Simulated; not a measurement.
# Metal on semiconductor: SiC/ZrB2, part 2 of 4

Aim: where the metal's Fermi level sits in the semiconductor's gap in SiC/ZrB2, and what the stack passes. The semiconductor is SiC zinc blende(111), undoped, with its far face capped by hydrogen, and the metal is ZrB2 AlB2(0001), with SiC wurtzite(0001) between them (whole bilayers). After relaxation the nearest pair at the metal is Zr–Si at 2.85 Å, at a slant. The common net has a side of 3.097 Å, which strains the semiconductor by +0.0 %, the layer between by +0.2 % and the metal by -2.6 %, against typed lattice constants near PBE's. The first steps treat the bulk crystals alone.

PBE DFT, plane waves, PAW files (the session's first sound run).

So far. Step 2 (The strained electrode, 6 atoms, electrode SiC zinc …): Little changed from the start: no atom moved by 0.005 Å and no cell edge by 0.1 %.

### Step 4. Relaxing the interfaces

System of this step: SiC/ZrB2. The cell holds 22 atoms: 7 C, 7 Si, 3 Zr, 4 B and 1 H. Its edges and angles: a = 3.097 Å, b = 3.097 Å, c = 41.351 Å, α = 90.0°, β = 90.0°, γ = 120.0°. Vacuum lies along c.

The bonds at the contact set its dipole, and with it the barrier heights, so the interface is relaxed first in a short slab. The dipole correction removes the field between the unlike outer faces.

Input file input.yaml:

```yaml
crystal:
  lattice:
    - [3.097, 0.0, 0.0]
    - [-1.5485, 2.6820806755, 0.0]
    - [0.0, 0.0, 41.3510905827]
  atoms:
    - { symbol: C, position: [0.0, 0.0, 0.1934652723] }
    - { symbol: Si, position: [0.33333333, 0.66666667, 0.2087542715] }
    - { symbol: C, position: [0.33333333, 0.66666667, 0.2546212692] }
    - { symbol: Si, position: [0.66666667, 0.33333333, 0.2699102684] }
    - { symbol: C, position: [0.66666667, 0.33333333, 0.3157772661] }
    - { symbol: Si, position: [0.0, 0.0, 0.3310662653] }
    - { symbol: C, position: [0.0, 0.0, 0.3774979306] }
    - { symbol: Si, position: [0.33333333, 0.66666667, 0.3925548758] }
    - { symbol: C, position: [0.33333333, 0.66666667, 0.4387050249] }
    - { symbol: Si, position: [0.0, 0.0, 0.45376197] }
    - { symbol: C, position: [0.0, 0.0, 0.4999121191] }
    - { symbol: Si, position: [0.33333333, 0.66666667, 0.5149690642] }
    - { symbol: C, position: [0.33333333, 0.66666667, 0.5611192133] }
    - { symbol: Si, position: [0.0, 0.0, 0.5761761585] }
    - { symbol: Zr, position: [0.33333333, 0.66666667, 0.6316972561] }
    - { symbol: B, position: [0.66666667, 0.33333333, 0.675406624] }
    - { symbol: B, position: [0.0, 0.0, 0.675406624] }
    - { symbol: Zr, position: [0.33333333, 0.66666667, 0.7191159919] }
    - { symbol: B, position: [0.66666667, 0.33333333, 0.7628253598] }
    - { symbol: B, position: [0.0, 0.0, 0.7628253598] }
    - { symbol: Zr, position: [0.33333333, 0.66666667, 0.8065347277] }
    - { symbol: H, position: [0.0, 0.0, 0.1668637974] }
kpoints:
  mp_grid: { grid: [8, 8, 1] }
scf:
  occupations: { method: fermi_dirac, width: 0.1 }
  max_iter: 150
hamiltonian:
  xc: pbe
efield:
  axis: 3
  dipole_correction: true
relax:
  f_tol: 0.04
  max_steps: 60
output:
  forces: true
```

The run is started by

```sh
dft run input.yaml --threads 4 --pin off --max-ram 10240MiB --backend cpu --events-out ev --progress --plain --runs-dir out
```

Numbers of over 12 decimals in the logs are rounded to 6 here.

Output:

```text
[...]
Crystal: 22 atoms, lattice volume = 343.479 Å³
Basis set: ecut = 420 eV, 6691 PW (Γ), exchange–correlation on 48×48×576 points (8 copies of the dense FFT grid, shifted against one another)
Bands: 75, of which v1, the nominal top of the filled ones, is band 53 counted from 1 (52 counted from 0)
Symmetry: 6 space group operations
[...]
k-points: 10 of 64 (time reversal used)
[...]
SCF iter   1: F=—  HF=-19406.515824 eV  |F-HF|=—  |Δ(HF+E_count)|=         —  Δρ=5.52e-3  dr2=2.80e0  ethr=1.77e-3  p=-0.124 e·Å  D=-6.53e-2 V/Å  ΔV_dip=2.70 eV  dr2_dipole=3.91e-2  V_vac-E_F(+/−)=5.63/2.97 eV  ⟨swp⟩=11.5  Hψ=4939  notcnv=0  defer=34
efield: sawtooth ramp at fractional position 0.9367 (placed from the atoms, in the widest stretch of the axis that holds none; the zero of the levels goes with the place), width 0.1000; the density the first Hamiltonian is built on has a dipole p = -0.124 e·Å; the dipole correction subtracts the counter field D = -6.53e-2 V/Å, which shifts the + side's vacuum level by +2.70 eV against the − side's; the planar-averaged density in the ramp window peaks in size at 4.9e-4 e/Å³
[...]
SCF iter   2: F=—  HF=-19407.089518 eV  |F-HF|=—  |Δ(HF+E_count)|=   5.74e-1  Δρ=1.26e-2  dr2=1.38e1  ethr=1.77e-3  p=0.037 e·Å  D=1.96e-2 V/Å  ΔV_dip=-0.81 eV  dr2_dipole=6.77e-2  V_vac-E_F(+/−)=4.76/5.57 eV  ⟨swp⟩=4.8  Hψ=1405  notcnv=0  defer=94  recentre
[...]
SCF iter  12: F=-19406.314102 eV  HF=-19406.314124 eV  |F-HF|=2.16e-5  |Δ(HF+E_count)|=   1.05e-5  Δρ=2.24e-5  dr2=1.63e-5  ethr=3.81e-8  p=-0.091 e·Å  D=-4.82e-2 V/Å  ΔV_dip=1.99 eV  dr2_dipole=8.75e-6  V_vac-E_F(+/−)=4.49/2.50 eV  ⟨swp⟩=3.9  Hψ=2667  notcnv=0
WARN: efield: at this solve's end the planar-averaged density reaches 1.37e-4 e/Å³ inside the ramp window [0.9125, 0.0609] (bound 1e-5 e/Å³); the window's nearer edge stands 4.38 Å from this solve's nearest atom along the axis. Its work functions, free energy, forces, stress, dipole, levels and responses can be off, and this figure does not tell by how much. The cell may have no vacuum along `efield.axis`. A short vacuum, a low `basis.ecutwfc` or `basis.ecutrho_ratio` and negative occupations (`scf.occupations.method`) can put density there. See the manual's quickstart, § The vacuum guard
SCF 1 converged in 12 iterations: F = -19406.314102 eV  dr2 = 1.63e-5
[...]
relax step   1: F+E_penalty+E_count = -19406.31410248 eV  Δ(F+E_penalty+E_count) = +0.000e0 eV  max|allowed force component| = 8.403e-1 eV/Å  Δτ_max = 0.0000 Å  (12 SCF iters, dr2 threshold 4.00e-5 eV, accepted)
[...]
SCF iter   1: F=—  HF=-19406.473395 eV  |F-HF|=—  |Δ(HF+E_count)|=         —  Δρ=7.26e-3  dr2=1.42e0  ethr=1.36e-3  p=-0.091 e·Å  D=-4.82e-2 V/Å  ΔV_dip=1.99 eV  dr2_dipole=2.26e-1  V_vac-E_F(+/−)=4.48/2.49 eV  ⟨swp⟩=1.0  Hψ=2799  notcnv=0  defer=72
efield: sawtooth ramp at fractional position 0.9367 (handed on by an earlier solve), width 0.1000; the density the first Hamiltonian is built on has a dipole p = -0.091 e·Å; the dipole correction subtracts the counter field D = -4.82e-2 V/Å, which shifts the + side's vacuum level by +1.99 eV against the − side's; the planar-averaged density in the ramp window peaks in size at 7.5e-5 e/Å³
[...]
SCF iter   2: F=—  HF=-19406.480639 eV  |F-HF|=—  |Δ(HF+E_count)|=   7.24e-3  Δρ=5.03e-3  dr2=4.99e-1  ethr=1.35e-3  p=-0.139 e·Å  D=-7.33e-2 V/Å  ΔV_dip=3.03 eV  dr2_dipole=3.95e-2  V_vac-E_F(+/−)=4.28/1.25 eV  ⟨swp⟩=4.5  Hψ=1766  notcnv=0  defer=74
[...]
SCF iter   8: F=-19406.385798 eV  HF=-19406.385800 eV  |F-HF|=2.10e-6  |Δ(HF+E_count)|=   8.03e-6  Δρ=3.38e-5  dr2=9.03e-6  ethr=4.20e-8  p=-0.097 e·Å  D=-5.12e-2 V/Å  ΔV_dip=2.12 eV  dr2_dipole=3.89e-7  V_vac-E_F(+/−)=4.50/2.39 eV  ⟨swp⟩=5.2  Hψ=2536  notcnv=0
[...]
SCF 2 converged in 8 iterations: F = -19406.385798 eV  dr2 = 9.03e-6
relax step   2: F+E_penalty+E_count = -19406.38579792 eV  Δ(F+E_penalty+E_count) = -7.170e-2 eV  max|allowed force component| = 5.432e-1 eV/Å  Δτ_max = 0.1903 Å  (8 SCF iters, dr2 threshold 4.41e-5 eV, accepted)
SCF iter   1: F=—  HF=-19406.411061 eV  |F-HF|=—  |Δ(HF+E_count)|=         —  Δρ=2.59e-3  dr2=8.94e-2  ethr=1.32e-3  p=-0.097 e·Å  D=-5.12e-2 V/Å  ΔV_dip=2.12 eV  dr2_dipole=9.40e-3  V_vac-E_F(+/−)=4.48/2.36 eV  ⟨swp⟩=3.3  Hψ=1262  notcnv=0  defer=86
[...]
SCF iter   7: F=-19406.402788 eV  HF=-19406.402789 eV  |F-HF|=1.23e-6  |Δ(HF+E_count)|=   1.38e-6  Δρ=2.01e-5  dr2=3.40e-6  ethr=1.76e-8  p=-0.098 e·Å  D=-5.17e-2 V/Å  ΔV_dip=2.14 eV  dr2_dipole=6.64e-8  V_vac-E_F(+/−)=4.51/2.37 eV  ⟨swp⟩=4.9  Hψ=2434  notcnv=0
[...]
SCF 3 converged in 7 iterations: F = -19406.402788 eV  dr2 = 3.40e-6
relax step   3: F+E_penalty+E_count = -19406.40278755 eV  Δ(F+E_penalty+E_count) = -1.699e-2 eV  max|allowed force component| = 1.437e-1 eV/Å  Δτ_max = 0.0322 Å  (7 SCF iters, dr2 threshold 1.84e-5 eV, accepted)
SCF iter   1: F=—  HF=-19406.405650 eV  |F-HF|=—  |Δ(HF+E_count)|=         —  Δρ=1.09e-3  dr2=1.07e-2  ethr=1.00e-4  p=-0.098 e·Å  D=-5.17e-2 V/Å  ΔV_dip=2.14 eV  dr2_dipole=3.55e-3  V_vac-E_F(+/−)=4.50/2.36 eV  ⟨swp⟩=3.2  Hψ=1432  notcnv=0  defer=86
[...]
SCF iter   8: F=-19406.404220 eV  HF=-19406.404220 eV  |F-HF|=3.52e-9  |Δ(HF+E_count)|=   1.54e-8  Δρ=1.44e-6  dr2=1.72e-8  ethr=9.52e-11  p=-0.096 e·Å  D=-5.04e-2 V/Å  ΔV_dip=2.09 eV  dr2_dipole=1.33e-10  V_vac-E_F(+/−)=4.50/2.42 eV  ⟨swp⟩=5.0  Hψ=2465  notcnv=0
[...]
SCF 4 converged in 8 iterations: F = -19406.404220 eV  dr2 = 1.72e-8
relax step   4: F+E_penalty+E_count = -19406.40422010 eV  Δ(F+E_penalty+E_count) = -1.433e-3 eV  max|allowed force component| = 3.155e-2 eV/Å  Δτ_max = 0.0116 Å  (8 SCF iters, accepted)
SCF converged after 8 iterations
Free energy (F): -19406.404220 eV
[...]
Internal energy: -19406.327477 eV  (E = F + TS)
E sigma→0 (E₀):  -19406.365849 eV
Entropy (-TS):   -0.076743 eV (-3.488 meV/atom)
Fermi energy:    7.360366 eV
Dipole field:    D = -0.050458 V/Å  (p = -0.095779 e·Å, saw-weighted, corrected)
Work function:   Φ+ = 4.5044 eV (in doubt: plateau slope 1.0e-2 eV/Å)   Φ− = 2.4196 eV
Levels:          The Fermi level and band energies are counted from a zero that moves with the ramp; work functions are not
Vacuum region:   at the solve's end the planar-averaged density reaches 9.19e-5 e/Å³ inside the ramp window [0.9125, 0.0609] (bound 1e-5 e/Å³)
[...]
--- Forces (eV/Å), atoms counted from 1 ---
  atom   1  C      0.00000000    -0.00000000     0.00570869
  atom   2  Si    -0.00000000     0.00000000     0.00661959
  atom   3  C      0.00000000    -0.00000000    -0.00771384
  atom   4  Si     0.00000000     0.00000000     0.00427439
  atom   5  C      0.00000000    -0.00000000     0.00728517
  atom   6  Si     0.00000000     0.00000000    -0.02048633
  atom   7  C      0.00000000    -0.00000000     0.03092609
  atom   8  Si     0.00000000     0.00000000    -0.01863618
  atom   9  C     -0.00000000     0.00000000     0.00522053
  atom  10  Si     0.00000000    -0.00000000    -0.00128642
  atom  11  C      0.00000000    -0.00000000     0.00119681
  atom  12  Si     0.00000000     0.00000000    -0.01808193
  atom  13  C      0.00000000     0.00000000     0.03154880
  atom  14  Si     0.00000000    -0.00000000    -0.01494052
  atom  15  Zr     0.00000000     0.00000000     0.00723960
  atom  16  B      0.00000000    -0.00000000     0.01081382
  atom  17  B     -0.00000000     0.00000000    -0.02347054
  atom  18  Zr    -0.00000000     0.00000000    -0.00722068
  atom  19  B      0.00000000    -0.00000000     0.00557063
  atom  20  B     -0.00000000     0.00000000    -0.00046484
  atom  21  Zr     0.00000000    -0.00000000     0.00114848
  atom  22  H     -0.00000000     0.00000000    -0.00531647
  max |Σ_I F_I| component: 6.51e-5 eV/Å
--- Relaxed structure (4 steps of the walk, 4 accepted, 0 SCFs on fresh bases) ---
  F+E_penalty+E_count = -19406.40422010 eV   max|allowed force component| = 3.155e-2 eV/Å
  atoms:
    - { symbol: C, position: [2.1647140255925054e-17, -2.607341946757985e-17, 0.195302] }
    - { symbol: Si, position: [0.333333, 0.666667, 0.209718] }
    - { symbol: C, position: [0.333333, 0.666667, 0.255569] }
    - { symbol: Si, position: [0.666667, 0.333333, 0.270869] }
    - { symbol: C, position: [0.666667, 0.333333, 0.316741] }
    - { symbol: Si, position: [2.0112456634495264e-17, -2.607341946757985e-17, 0.332006] }
    - { symbol: C, position: [1.913119052103035e-17, -2.607341946757985e-17, 0.377865] }
    - { symbol: Si, position: [0.333333, 0.666667, 0.393251] }
    - { symbol: C, position: [0.333333, 0.666667, 0.439264] }
    - { symbol: Si, position: [1.9957770537841633e-17, -2.607341946757985e-17, 0.454611] }
    - { symbol: C, position: [1.973704515988942e-17, -2.607341946757985e-17, 0.500633] }
    - { symbol: Si, position: [0.333333, 0.666667, 0.515964] }
    - { symbol: C, position: [0.333333, 0.666667, 0.561850] }
    - { symbol: Si, position: [2.0743943274895495e-17, -2.607341946757986e-17, 0.577485] }
    - { symbol: Zr, position: [0.333333, 0.666667, 0.631168] }
    - { symbol: B, position: [0.666667, 0.333333, 0.673433] }
    - { symbol: B, position: [1.5641010011067007e-17, -2.607341946757985e-17, 0.673734] }
    - { symbol: Zr, position: [0.333333, 0.666667, 0.717222] }
    - { symbol: B, position: [0.666667, 0.333333, 0.760659] }
    - { symbol: B, position: [1.4859012119499736e-17, -2.607341946757985e-17, 0.760696] }
    - { symbol: Zr, position: [0.333333, 0.666667, 0.802368] }
    - { symbol: H, position: [2.1405390410242988e-17, -2.607341946757985e-17, 0.168559] }
```

Elapsed: 46 s, on 4 threads of Arm Neoverse N1, shared host; peak memory 0.96 GiB.

Step by step:

```
step  energy less that of the first step (eV)  largest force component (eV/Å)
   1                                   0.0000                          0.8403
   2                                  -0.0717                          0.5432
   3                                  -0.0887                          0.1437
   4                                  -0.0901                          0.0316
```

The run keeps the 6 symmetry operations that it works with, so distortions that break them were not tested.

The atoms that moved most (Å):

```
atom     dx     dy      dz  length
Zr21  0.000  0.000  -0.172   0.172
 B19  0.000  0.000  -0.090   0.090
 B20  0.000  0.000  -0.088   0.088
 B16  0.000  0.000  -0.082   0.082
Zr18  0.000  0.000  -0.078   0.078
  C1  0.000  0.000   0.076   0.076
 H22  0.000  0.000   0.070   0.070
 B17  0.000  0.000  -0.069   0.069
```

This step gave:

| Quantity | Value |
| --- | --- |
| free energy | -19406.4042 eV |
| Fermi energy | 7.360 eV |

The largest force component on a free atom ends at 0.032 eV/Å. At one or more of this run's solves the program warned of density in the dipole ramp over its bound, where dipole, forces and levels can be off.

(Part 2 of 4 ends here.)

[Logs are printed without paths, hosts, clocks, repeated set-up lines and the standing remarks that a program may print on its own settings, such as how far it seeks lower states.]

[Hosts, paths, dates, database ids (printed as entryN), source tags and the programs' standing remarks are cut or masked in the printed files.]
